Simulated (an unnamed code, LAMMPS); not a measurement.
# Amorphous Hg22Cd11S33 (66 atoms): cheaper and dearer calculations compared, part 2 of 3

Aim: see how far forces, energy and pressure of amorphous Hg22Cd11S33 (66 atoms) move when the settings change, and what each change costs. A setting counts as converged where the r.m.s. difference of forces stays under 1 % of the r.m.s. force.

unnamed code; Kohn-Sham DFT, PBE, PAW (set soft_2), plane waves.

The cell: 22 Hg, 11 Cd and 33 S. The quench rate of 5 K/ps is orders of magnitude faster than experiment. The starting topology of bonds comes from the classical model. Only the Γ point is sampled, in a cell whose shortest periodic width is 12 Å. Spin–orbit coupling is left out.

So far. Step 4 (Functional BLYP): Forces differ from the reference by 85 meV/Å r.m.s., 17 % of their size; the pressure by +3.4 GPa.

### 5. Own harder PAW set (690 eV)

The potentials are swapped, which tests an error that a higher cutoff doesn't remove. Both sets freeze the same number of core electrons. Besides, the cutoff goes from 420 to 690 eV.

This step: Kohn-Sham DFT, PBE, PAW (dft set), plane waves (unnamed code).

File input.yaml:

```yaml
crystal:
  lattice:
    - [12.1072, 0.0, 0.0]
    - [0.0, 12.1072, 0.0]
    - [0.0, 0.0, 12.1072]
  atoms:
    [... the 66 atom lines of step 3 ...]
kpoints:
  mp_grid: { grid: [1, 1, 1] }
hamiltonian:
  xc: pbe
  pseudopotentials: { kind: paw, source: dft }
scf:
  occupations: { method: fermi_dirac, width: 0.05 }
output:
  forces: true
  stress: true
  populations: intrinsic
  dos:
    method: { smearing: { sigma: 0.08 } }
    de: 0.1
    projected: { site_lists: { Cd: [Cd], Hg: [Hg], S: [S] } }
  eigenvalues: true
```

Run with:

```sh
dft run input.yaml --threads 4 --pin off --max-ram 8192MiB --backend cpu --events-out ev --progress --plain --runs-dir out
```

Numbers of over 12 decimals in the logs are rounded to 6 here.

The log of the run:

```text
[...]
Crystal: 66 atoms, lattice volume = 1774.725 Å³
Basis set: ecut = 690 eV, 72791 PW (Γ), exchange–correlation on 240×240×240 points (8 copies of the dense FFT grid, shifted against one another)
Bands: 515, of which v1, the nominal top of the filled ones, is band 429 counted from 1 (428 counted from 0)
Symmetry: 1 space group operations
[...]
k-points: 1
[...]
SCF iter   1: F=—  HF=-425239.469846 eV  |F-HF|=—  |Δ(HF+E_count)|=         —  Δρ=3.47e-2  dr2=5.66e1  ethr=3.10e-3  ⟨swp⟩=6.0  Hψ=1972  notcnv=0  defer=39
[...]
SCF iter  15: F=—  HF=-425227.860603 eV  |F-HF|=—  |Δ(HF+E_count)|=   1.47e-7  Δρ=2.43e-6  dr2=2.37e-7  ethr=1.42e-10  ⟨swp⟩=2.0  Hψ=847  notcnv=0  defer=65
SCF iter  16: F=-425227.860603 eV  HF=-425227.860603 eV  |F-HF|=4.33e-8  |Δ(HF+E_count)|=   2.15e-8  Δρ=1.28e-6  dr2=5.11e-8  ethr=1.17e-11  ⟨swp⟩=14.0  Hψ=3049  notcnv=0
SCF 1 converged in 16 iterations: F = -425227.860603 eV  dr2 = 5.11e-8
[...]
SCF converged after 16 iterations
Free energy (F): -425227.860603 eV
[...]
Internal energy: -425227.601001 eV  (E = F + TS)
E sigma→0 (E₀):  -425227.730802 eV
Entropy (-TS):   -0.259602 eV (-3.933 meV/atom)
Fermi energy:    7.309319 eV
[...]
Σ components = -425227.860603   (vs F -425227.860603, Δ=0.00e0)
--- Forces (eV/Å), atoms counted from 1 ---
  atom   1  Hg     0.16845944     0.37023145     0.29603392
  atom   2  Hg    -0.92404922     1.34713037     0.79346976
  atom   3  Hg    -0.42109634     0.29935863     0.34058966
  atom   4  Hg     0.23692551     0.07100296    -0.58167913
[...]
atom  66  S     -0.67355038     0.18867678    -0.34143318
  max |Σ_I F_I| component: 8.19e-5 eV/Å
--- Stress (GPa, compression-positive) ---
        1.852175      -0.191171      -0.584491
       -0.191171      -0.041550       0.082423
       -0.584491       0.082423       0.355699
  P = ⅓ Tr σ = 0.7221 GPa (7.221 kbar)
--- Band table (eV) ---
[...]
--- intrinsic populations: 66 sites ---
  site symbol       q [e]
     0     Hg     19.0210
     1     Hg     19.2962
     2     Hg     19.0647
[...]
65      S      6.8435
  spilling = 0.000000 (of n_electrons = 858.000000)
```

Elapsed: 6.9 min, on 4 threads of Arm Neoverse N1, shared host; peak memory 5.3 GiB.

Keys that differ from the reference: hamiltonian.pseudopotentials.kind = "paw" and hamiltonian.pseudopotentials.source = "dft".

Forces differ from the reference by 1.7 meV/Å r.m.s., 0.32 % of their size; the pressure by +0.025 GPa. It took 6.9 min and 16 cycles; the reference's time can't be set against it, since the two runs asked for unlike analyses.

### 6. Support functions low

The cell is solved in localised support functions.

This step: Kohn-Sham DFT, PBE, PAW (set soft_2), localised support functions (low) (unnamed code).

input.yaml, the sections that differ from step 5:

```yaml
hamiltonian:
  xc: pbe
scf:
  occupations: { method: fermi_dirac, width: 0.05 }
  eigensolver: { kind: { support_functions: { accuracy: low } } }
  max_iter: 150
output:
  forces: true
  stress: true
  populations: true
  dos:
    method: { smearing: { sigma: 0.1 } }
    de: 0.1
    projected: { site_lists: { Cd: [Cd], Hg: [Hg], S: [S] } }
  eigenvalues: true
# crystal, kpoints: as in step 5
```

The log of the run:

```text
Warning: scf.eigensolver.kind.support_functions: disabling space-group detection — the functions' gradient is summed over unrotated k-points, so no spatial operation reduces the k-mesh or symmetrises the density; time reversal is kept, so that k and −k are solved as one point where they differ and the mesh holds both, and exact exchange and, on two spinor components, a DFT+U term hold to it where the run has them: [...]
settings of this run that can trade accuracy for cost: scf.eigensolver.kind.support_functions; scf.eigensolver.kind.support_functions.accuracy: low [...]
[...]
Crystal: 66 atoms, lattice volume = 1774.725 Å³
Basis set: ecut = 420 eV, 34697 PW (Γ), exchange–correlation on 162×162×162 points (8 copies of the dense FFT grid, shifted against one another)
Bands: 515, of which v1, the nominal top of the filled ones, is band 429 counted from 1 (428 counted from 0)
Symmetry: 1 space group operations
k-points: 1
[...]
SCF iter   1: F=—  HF=-424446.293529 eV  |F-HF|=—  |Δ(HF+E_count)|=         —  Δρ=3.87e-2  dr2=6.35e1  ethr=1.00e-1
[...]
SCF iter  14: F=—  HF=-424461.272541 eV  |F-HF|=—  |Δ(HF+E_count)|=   5.49e-3  Δρ=2.40e-5  dr2=1.78e-5  ethr=6.70e-9  κ⁻¹=2.5e-5(r=7)
SCF iter  15: F=-424461.274629 eV  HF=-424461.274627 eV  |F-HF|=2.33e-6  |Δ(HF+E_count)|=   2.09e-3  Δρ=8.12e-6  dr2=2.74e-6  ethr=2.08e-9
SCF 1 converged in 15 iterations: F = -424461.322887 eV  dr2 = 2.74e-6
[...]
output.dos: on the support functions the solved levels are converged up to 4.797 eV from the Fermi level, so that the curves end at 4.152 eV, below the run's highest bands: a larger scf.n_extra_bands or scf.max_iter (beside forces or a stress its default or more) can extend them
SCF converged after 15 iterations
Stability not checked: this state was not tested for a lower state beside it, because the mixer in use, unlike msr1, does not test its closes by its own steps (another_mixer; see scf.mixing.algorithm and scf.lower_state_search)
Free energy (F): -424461.322887 eV
[...]
Internal energy: -424461.063803 eV  (E = F + TS)
E sigma→0 (E₀):  -424461.193345 eV
Entropy (-TS):   -0.259084 eV (-3.926 meV/atom)
Fermi energy:    7.308081 eV
[...]
Σ components = -424461.322887   (vs F -424461.322887, Δ=0.00e0)
--- Forces (eV/Å), atoms counted from 1 ---
  atom   1  Hg     0.17220993     0.36962914     0.29572395
  atom   2  Hg    -0.92268291     1.34341318     0.79579941
  atom   3  Hg    -0.42179568     0.29745568     0.34223596
  atom   4  Hg     0.23723502     0.07323478    -0.58302627
[...]
atom  66  S     -0.67690248     0.19056276    -0.34098359
  max |Σ_I F_I| component: 6.62e-3 eV/Å
--- Stress (GPa, compression-positive) ---
        1.836405      -0.191657      -0.584376
       -0.191649      -0.057336       0.082085
       -0.584376       0.082083       0.340949
  P = ⅓ Tr σ = 0.7067 GPa (7.067 kbar)
--- Band table (eV) ---
[...]
--- Löwdin populations: 66 sites ---
  site symbol       q [e]
     0     Hg     18.9897
     1     Hg     19.2459
     2     Hg     19.0317
[...]
65      S      6.6785
  spilling = 0.007969 (of n_electrons = 858.000000)
[...]
```

Run time: 7.3 min. Hardware: 4 threads; peak memory 3 GiB.

The program notes that the band table was not solved further than the SCF left it and it switched symmetry off.

Keys that differ from the reference: support_functions.accuracy = "low" and scf.max_iter = 150.

Forces differ from the reference by 0.55 meV/Å r.m.s., 0.11 % of their size, well within a tolerance of 1 %; the energy by -1.5 meV/atom. It took 7.3 min and 15 cycles; the reference's time can't be set against it, since the two runs asked for unlike analyses.

### 7. Functional RPBE

This functional strengthens the gradient correction of exchange, which tends to weaken binding against PBE.

This step: Kohn-Sham DFT, RPBE, PAW (set soft_2), plane waves (unnamed code).

input.yaml, the sections that differ from step 6:

```yaml
hamiltonian:
  xc: rpbe
scf:
  occupations: { method: fermi_dirac, width: 0.05 }
output:
  forces: true
  stress: true
  populations: true
  dos:
    method: { smearing: { sigma: 0.08 } }
    de: 0.1
    projected: { site_lists: { Cd: [Cd], Hg: [Hg], S: [S] } }
  eigenvalues: true
# crystal, kpoints: as in step 6
```

The log of the run:

```text
[...]
Crystal: 66 atoms, lattice volume = 1774.725 Å³
Basis set: ecut = 420 eV, 34697 PW (Γ), exchange–correlation on 162×162×162 points (8 copies of the dense FFT grid, shifted against one another)
Bands: 515, of which v1, the nominal top of the filled ones, is band 429 counted from 1 (428 counted from 0)
Symmetry: 1 space group operations
[...]
k-points: 1
[...]
SCF iter   1: F=—  HF=-424988.589419 eV  |F-HF|=—  |Δ(HF+E_count)|=         —  Δρ=6.26e-3  dr2=2.77e0  ethr=1.77e-3  ⟨swp⟩=6.0  Hψ=1836  notcnv=0  defer=20
[...]
SCF iter  12: F=—  HF=-424988.286231 eV  |F-HF|=—  |Δ(HF+E_count)|=   1.24e-7  Δρ=2.33e-6  dr2=2.29e-7  ethr=1.07e-10  ⟨swp⟩=2.0  Hψ=614  notcnv=0  defer=65
SCF iter  13: F=-424988.286230 eV  HF=-424988.286231 eV  |F-HF|=6.75e-8  |Δ(HF+E_count)|=   7.45e-9  Δρ=1.42e-6  dr2=8.62e-8  ethr=1.17e-11  ⟨swp⟩=10.0  Hψ=2170  notcnv=0
SCF 1 converged in 13 iterations: F = -424988.286230 eV  dr2 = 8.62e-8
[...]
SCF converged after 13 iterations
Free energy (F): -424988.286230 eV
[...]
Internal energy: -424988.031755 eV  (E = F + TS)
E sigma→0 (E₀):  -424988.158993 eV
Entropy (-TS):   -0.254475 eV (-3.856 meV/atom)
Fermi energy:    7.460032 eV
[...]
Σ components = -424988.286230   (vs F -424988.286230, Δ=0.00e0)
--- Forces (eV/Å), atoms counted from 1 ---
  atom   1  Hg     0.15351698     0.38203625     0.29324548
  atom   2  Hg    -0.96865475     1.42823368     0.80630243
  atom   3  Hg    -0.44201080     0.31229984     0.35590466
  atom   4  Hg     0.23806497     0.01955650    -0.62502140
[...]
atom  66  S     -0.67170577     0.16408927    -0.34151749
  max |Σ_I F_I| component: 3.27e-5 eV/Å
--- Stress (GPa, compression-positive) ---
        3.857417      -0.241395      -0.577031
       -0.241395       1.941377       0.079191
       -0.577031       0.079191       2.325598
  P = ⅓ Tr σ = 2.7081 GPa (27.081 kbar)
--- Band table (eV) ---
[...]
--- Löwdin populations: 66 sites ---
  site symbol       q [e]
     0     Hg     18.9812
     1     Hg     19.2398
     2     Hg     19.0239
[...]
65      S      6.6926
  spilling = 0.007740 (of n_electrons = 858.000000)
```

Elapsed: 77 s, on 4 threads; peak memory 2.6 GiB.

Forces differ from the reference by 29 meV/Å r.m.s., 5.7 % of their size; the pressure by +2.0 GPa.

### 8. Dispersion D4

Semilocal functionals miss long-range dispersion, so a term for it is added. Such a term doesn't depend on the density, so the levels stay.

This step: Kohn-Sham DFT, PBE+D4, PAW (set soft_2), plane waves (unnamed code).

input.yaml: that of step 7 with these lines changed.

```diff
@@ -10,3 +10,4 @@
 hamiltonian:
-  xc: rpbe
+  xc: pbe
+  dispersion: d4
 scf:
@@ -16,3 +17,3 @@
   stress: true
-  populations: true
+  populations: intrinsic
   dos:
```

The log of the run:

```text
[...]
Crystal: 66 atoms, lattice volume = 1774.725 Å³
Basis set: ecut = 420 eV, 34697 PW (Γ), exchange–correlation on 162×162×162 points (8 copies of the dense FFT grid, shifted against one another)
Bands: 515, of which v1, the nominal top of the filled ones, is band 429 counted from 1 (428 counted from 0)
Symmetry: 1 space group operations
[...]
k-points: 1
[...]
SCF iter   1: F=—  HF=-424481.452510 eV  |F-HF|=—  |Δ(HF+E_count)|=         —  Δρ=4.88e-3  dr2=2.04e0  ethr=1.77e-3  ⟨swp⟩=6.0  Hψ=1835  notcnv=0  defer=20
[...]
SCF iter  12: F=—  HF=-424481.256864 eV  |F-HF|=—  |Δ(HF+E_count)|=   7.22e-8  Δρ=2.04e-6  dr2=1.76e-7  ethr=7.69e-11  ⟨swp⟩=2.0  Hψ=715  notcnv=0  defer=65
SCF iter  13: F=-424481.256864 eV  HF=-424481.256864 eV  |F-HF|=5.73e-8  |Δ(HF+E_count)|=   1.62e-8  Δρ=1.26e-6  dr2=6.88e-8  ethr=1.17e-11  ⟨swp⟩=10.0  Hψ=2149  notcnv=0
SCF 1 converged in 13 iterations: F = -424481.256864 eV  dr2 = 6.88e-8
[...]
SCF converged after 13 iterations
Free energy (F): -424481.256864 eV
[...]
Internal energy: -424480.997186 eV  (E = F + TS)
E sigma→0 (E₀):  -424481.127025 eV
Entropy (-TS):   -0.259678 eV (-3.935 meV/atom)
Fermi energy:    7.307984 eV
[...]
Σ components = -424481.256864   (vs F -424481.256864, Δ=0.00e0)
--- Forces (eV/Å), atoms counted from 1 ---
  atom   1  Hg     0.15640282     0.36703105     0.29709155
  atom   2  Hg    -0.91509579     1.34657552     0.78422242
  atom   3  Hg    -0.43199019     0.29297087     0.33980986
  atom   4  Hg     0.24512524     0.07677628    -0.58003141
[...]
atom  66  S     -0.66273169     0.20538886    -0.32543278
  max |Σ_I F_I| component: 1.10e-5 eV/Å
--- Stress (GPa, compression-positive) ---
       -0.045643      -0.193424      -0.577430
       -0.193424      -1.940787       0.080020
       -0.577430       0.080020      -1.552462
  P = ⅓ Tr σ = -1.1796 GPa (-11.796 kbar)
--- Band table (eV) ---
[...]
--- intrinsic populations: 66 sites ---
  site symbol       q [e]
     0     Hg     19.0228
     1     Hg     19.2960
     2     Hg     19.0663
[...]
65      S      6.8425
  spilling = -0.000000 (of n_electrons = 858.000000)
```

Wall time 74 s (4 threads); peak memory 2.6 GiB; 4.8 min of CPU time.

Forces differ from the reference by 10 meV/Å r.m.s., 2.0 % of their size; the pressure by -1.9 GPa.

### 9. Cutoff 300 eV

A lower cutoff means fewer plane waves; the question is what that does to the forces. It goes from 420 to 300 eV.

This step: Kohn-Sham DFT, PBE, PAW (set soft_2), plane waves (unnamed code).

input.yaml, the sections that differ from step 8:

```yaml
hamiltonian:
  xc: pbe
output:
  forces: true
  stress: true
  populations: true
  dos:
    method: { smearing: { sigma: 0.15 } }
    de: 0.1
    projected: { site_lists: { Cd: [Cd], Hg: [Hg], S: [S] } }
  eigenvalues: true
basis:
  ecutwfc: "300 eV"
# crystal, kpoints, scf: as in step 8
```

The log of the run:

```text
Warning: basis.ecutwfc = 300 eV is below the records' recommended 420 eV, and the density's cutoff is lower with it unless basis.ecutrho_ratio is high enough to keep the records' density cutoff: compare with a run at a higher cutoff
[...]
Crystal: 66 atoms, lattice volume = 1774.725 Å³
Basis set: ecut = 300 eV, 20863 PW (Γ), exchange–correlation on 144×144×144 points (8 copies of the dense FFT grid, shifted against one another)
Bands: 515, of which v1, the nominal top of the filled ones, is band 429 counted from 1 (428 counted from 0)
Symmetry: 1 space group operations
[...]
k-points: 1
[...]
SCF iter   1: F=—  HF=-424456.952794 eV  |F-HF|=—  |Δ(HF+E_count)|=         —  Δρ=6.47e-3  dr2=2.17e0  ethr=1.77e-3  ⟨swp⟩=5.0  Hψ=1689  notcnv=0  defer=53
[...]
SCF iter  13: F=-424456.726661 eV  HF=-424456.726661 eV  |F-HF|=5.54e-8  |Δ(HF+E_count)|=   1.65e-8  Δρ=1.24e-6  dr2=6.67e-8  ethr=1.17e-11  ⟨swp⟩=10.0  Hψ=2045  notcnv=0
SCF 1 converged in 13 iterations: F = -424456.726661 eV  dr2 = 6.67e-8
[...]
SCF converged after 13 iterations
Free energy (F): -424456.726661 eV
[...]
Internal energy: -424456.467239 eV  (E = F + TS)
E sigma→0 (E₀):  -424456.596950 eV
Entropy (-TS):   -0.259421 eV (-3.931 meV/atom)
Fermi energy:    7.310362 eV
[...]
--- Forces (eV/Å), atoms counted from 1 ---
  atom   1  Hg     0.15730176     0.36688458     0.29892228
  atom   2  Hg    -0.94232250     1.36389910     0.79936530
  atom   3  Hg    -0.42389149     0.30692831     0.33347465
  atom   4  Hg     0.24329881     0.06674614    -0.58129367
  atom   5  Hg     0.01093263     0.14961992    -0.61121853
  atom   6  Hg     0.23665862     0.11960614    -0.35788542
  atom   7  Hg     0.64922917     0.39998455     0.60125604
  atom   8  Hg    -0.14837948     0.67750573    -0.34089615
  atom   9  Hg     0.23246291     0.10563281     0.57626703
  atom  10  Hg    -0.67760080    -0.45366664    -0.83071129
  atom  11  Hg    -0.03593266     0.02150714    -0.03447413
  atom  12  Hg     0.03672548     0.22658333    -0.28241558
  atom  13  Hg     0.13818828    -0.48071299     0.40309468
  atom  14  Hg     0.21467479    -0.24510335    -0.12210543
[...]
atom  65  S      0.36727422     0.04590005    -0.11909188
  atom  66  S     -0.66764216     0.18925519    -0.34421575
  max |Σ_I F_I| component: 3.57e-5 eV/Å
--- Stress (GPa, compression-positive) ---
        1.879849      -0.198417      -0.590583
       -0.198417      -0.021470       0.085491
       -0.590583       0.085491       0.374370
  P = ⅓ Tr σ = 0.7442 GPa (7.442 kbar)
--- Band table (eV) ---
[...]
--- Löwdin populations: 66 sites ---
  site symbol       q [e]
     0     Hg     18.9904
     1     Hg     19.2467
     2     Hg     19.0324
[...]
65      S      6.6791
  spilling = 0.007923 (of n_electrons = 858.000000)
```

It took 46 s on 4 threads; peak memory 1.7 GiB; 2.9 min of CPU time.

The program notes that the cutoff lies under the one recommended for these potentials.

Forces differ from the reference by 7.7 meV/Å r.m.s., 1.5 % of their size, over a tolerance of 1 %; the energy by +68 meV/atom and the pressure by +0.047 GPa. The setting is coarser than the default on purpose.

### 10. A repeat

The input is that of the reference in all keys that bear on the result, so the run is a repeat.

input.yaml: that of step 9 with these lines changed.

```diff
@@ -18,3 +18,3 @@
   dos:
-    method: { smearing: { sigma: 0.15 } }
+    method: { smearing: { sigma: 0.08 } }
     de: 0.1
@@ -22,3 +22 @@
   eigenvalues: true
-basis:
-  ecutwfc: "300 eV"
```

The log of the run:

```text
[...]
Crystal: 66 atoms, lattice volume = 1774.725 Å³
Basis set: ecut = 420 eV, 34697 PW (Γ), exchange–correlation on 162×162×162 points (8 copies of the dense FFT grid, shifted against one another)
Bands: 515, of which v1, the nominal top of the filled ones, is band 429 counted from 1 (428 counted from 0)
Symmetry: 1 space group operations
[...]
k-points: 1
[...]
SCF iter   1: F=—  HF=-424461.420015 eV  |F-HF|=—  |Δ(HF+E_count)|=         —  Δρ=4.88e-3  dr2=2.04e0  ethr=1.77e-3  ⟨swp⟩=6.0  Hψ=1835  notcnv=0  defer=20
[...]
SCF iter  13: F=-424461.224368 eV  HF=-424461.224368 eV  |F-HF|=5.73e-8  |Δ(HF+E_count)|=   1.63e-8  Δρ=1.26e-6  dr2=6.88e-8  ethr=1.17e-11  ⟨swp⟩=10.0  Hψ=2149  notcnv=0
SCF 1 converged in 13 iterations: F = -424461.224368 eV  dr2 = 6.88e-8
[...]
SCF converged after 13 iterations
Free energy (F): -424461.224368 eV
[...]
Internal energy: -424460.964690 eV  (E = F + TS)
E sigma→0 (E₀):  -424461.094529 eV
Entropy (-TS):   -0.259678 eV (-3.935 meV/atom)
Fermi energy:    7.307984 eV
[...]
--- Forces (eV/Å), atoms counted from 1 ---
  atom   1  Hg     0.17135950     0.37048252     0.29549166
  atom   2  Hg    -0.92287072     1.34375776     0.79520369
  atom   3  Hg    -0.42177412     0.29743484     0.34140495
  atom   4  Hg     0.23660477     0.07214293    -0.58293901
  atom   5  Hg     0.01969539     0.14256473    -0.61148672
  atom   6  Hg     0.23841680     0.13262336    -0.35681885
  atom   7  Hg     0.64668501     0.40775033     0.59714301
  atom   8  Hg    -0.14918149     0.67254149    -0.34582941
  atom   9  Hg     0.22700816     0.09810819     0.56577567
  atom  10  Hg    -0.66646236    -0.45948080    -0.82738638
  atom  11  Hg    -0.04310436     0.02441555    -0.03277108
  atom  12  Hg     0.03238544     0.23039594    -0.27263653
  atom  13  Hg     0.12427809    -0.48374184     0.39466679
  atom  14  Hg     0.21533455    -0.24543667    -0.12042766
[...]
atom  65  S      0.36501610     0.04516329    -0.11979137
  atom  66  S     -0.67645555     0.19013907    -0.34187760
  max |Σ_I F_I| component: 1.10e-5 eV/Å
--- Stress (GPa, compression-positive) ---
        1.827388      -0.191218      -0.584692
       -0.191218      -0.066693       0.081931
       -0.584692       0.081931       0.331335
  P = ⅓ Tr σ = 0.6973 GPa (6.973 kbar)
--- Band table (eV) ---
[...]
--- Löwdin populations: 66 sites ---
  site symbol       q [e]
     0     Hg     18.9899
     1     Hg     19.2461
     2     Hg     19.0318
[...]
65      S      6.6782
  spilling = 0.007973 (of n_electrons = 858.000000)
```

It took 73 s on 4 threads; peak memory 2.6 GiB.

Forces differ from the reference by 0.002 meV/Å r.m.s., 3.0e-4 % of their size.

(Continued in part 3 of 3.)

[Logs are printed without paths, hosts, clocks, repeated set-up lines and the standing remarks that a program may print on its own settings, such as how far it seeks lower states.]

[Hosts, paths, dates, database ids (printed as entryN), source tags and the programs' standing remarks are cut or masked in the printed files.]
